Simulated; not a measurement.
Entries from a set of simulations; values are calculated unless marked as measured.

### The stack of 2H-WSSe under 1T-GeBr2, shifted by a third of the diagonal between two gates

The cell holds 6 atoms: 1 Se, 1 W, 1 S, 2 Br and 1 Ge. Its edges and angles: a = 3.433 Å, b = 3.433 Å, c = 49.516 Å, α = 90.0°, β = 90.0°, γ = 120.0°. Regions: layer 1: 2H-WSSe, 3 atoms (1 Se, 1 W and 1 S); layer 2: 1T-GeBr2, 3 atoms (2 Br and 1 Ge). Vacuum lies along c.

```xyz
6
Lattice="3.4328 0.0000 0.0000 -1.7164 2.9729 0.0000 0.0000 0.0000 49.5162" Properties=species:S:1:pos:R:3
Se    0.0000    1.9819   19.7500
W     0.0000    0.0000   21.3965
S     0.0000    1.9819   22.8662
Br    0.0000    0.0000   25.9712
Ge    0.0000    1.9819   27.8674
Br    1.7164    0.9910   29.7662
```

```
method                                   : plane-wave DFT, PBE-D3(BJ), built-in PAW (and 2 further levels or steps)
program                                  : unnamed code
settings of one run                      : cutoff 420 eV, 24×24×1 k-mesh, smearing width 0.02585 eV, 2 layers, stack of 2H-WSSe under 1T-GeBr2, shifted by a third of the diagonal, gates two, opposite, displacement field 0, distance from the layer to a gate 6 Å
cost                                     : 9 runs, 13 min in all on 4 threads of Arm Neoverse V2, shared host (the runs of this entry)
notes                                    : Spin-orbit coupling is left out, which matters for the bands of elements this heavy.
gap with uncharged gates                 : 0.339 eV
electrostatic distance between the gates : 11.0 Å
geometric distance between the gates     : 22.0 Å
gap at 5.43 V/nm                         : 0.140 eV
```

The gap goes from 0.34 to 0.14 eV at 5.4 V/nm. The layers screen the field: the voltage is that of a vacuum gap 11.0 Å narrower than the real distance.

[Logs are printed without paths, hosts, clocks, repeated set-up lines and the standing remarks that a program may print on its own settings, such as how far it seeks lower states.]

[Hosts, paths, dates, database ids (printed as entryN), source tags and the programs' standing remarks are cut or masked in the printed files.]

[Maps of the electrostatic potential energy from the program leave out the sawtooth potential of an applied field or a dipole correction, so their vacuum need not be flat; planar profiles and work functions include it.]
